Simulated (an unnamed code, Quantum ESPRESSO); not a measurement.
**BaZrO3 [001], cubic perovskite: uniaxial strain and lateral response**

The c axis is held at a set length while the cell relaxes sideways. How do the lateral strain and the stress follow? The strained cell has c along the load; unstrained it is a = 4.1806 Å, b = 4.1806 Å, c = 4.1806 Å, α = 90.00°, β = 90.00°, γ = 90.00°, with 5 atoms. The symmetry of the cell is held, so distortions that would lower it, which this phase may prefer, aren't tested.

Calculated with the unnamed code, PBEsol, PAW files of the set soft_1, cutoff 600 eV, Fermi–Dirac smearing 0.02 eV, k-mesh 7×7×7, no spin polarisation, no spin-orbit coupling.

Relaxed positions at 0 %:

```
atom       x       y       z
  Ba  0.0000  0.0000  0.0000
  Zr  0.5000  0.5000  0.5000
   O  0.5000  0.5000  0.0000
   O  0.5000  0.0000  0.5000
   O  0.0000  0.5000  0.5000
```

```csv
ε_c (%),a (Å),c (Å),ε_a (%),"σ (GPa, tension positive)"
−3,4.2075,4.0552,0.641,−10.11
−2,4.1982,4.0970,0.420,−6.41
−1,4.1893,4.1388,0.206,−3.04
0,4.1806,4.1806,0.000,0.01
2,4.1641,4.2643,−0.395,5.24
3,4.1563,4.3061,−0.582,7.47
```

**Question.** Fit both responses and give the free strain and the stress at +1 %, a row left out above.

Least squares with y = y0 + y1 ε + y2 ε² (ε in %) gives ε_a = −0.001 + (−0.2038) ε + (0.0033) ε² and σ = 0.02 + (2.924) ε + (−0.149) ε² GPa. The linear terms put the ratio of free to applied strain at −0.204 and the Young modulus at 292 GPa.

At +1 % the free strain comes out as −0.201 %. The run itself gives −0.202 %, so the estimate misses by 0.001 %, a rounding's worth.

The stress comes out as 2.79 GPa. The run itself gives 2.76 GPa, so the estimate misses by 0.03 GPa; the fitted rows themselves lie up to 0.03 GPa off the law.

Along a cube axis ν = C12/(C11 + C12) and Y = (C11 − C12)(C11 + 2C12)/(C11 + C12), so C11 = Y(1 − ν)/[(1 + ν)(1 − 2ν)] = 326 GPa and C12 = 84 GPa.

The negative ε² term means that the crystal stiffens in compression and softens in tension.

The same fit over all rows at other levels or in other programs gives the strain ratio = −0.206 with PBEsol (Quantum ESPRESSO, GBRV).

Measured cost of this study's runs, whether or not they are used above (PBEsol, BaZrO3, 5 atoms, k-mesh 7×7×7), on shared hosts:

| program | run | cutoff | hardware | runs | wall time |
| --- | --- | --- | --- | --- | --- |
| unnamed code | cell relaxation | 600 eV | 4 threads of Arm Neoverse V2 | 1 | 3.5 s |
| unnamed code | cell relaxation and bands | 600 eV | 4 threads of Arm Neoverse V2 | 7 | 5.8 to 9.5 s each |

[Logs are printed without paths, hosts, clocks, repeated set-up lines and the standing remarks that a program may print on its own settings, such as how far it seeks lower states.]

[This study's Quantum ESPRESSO runs used version 7.5.]
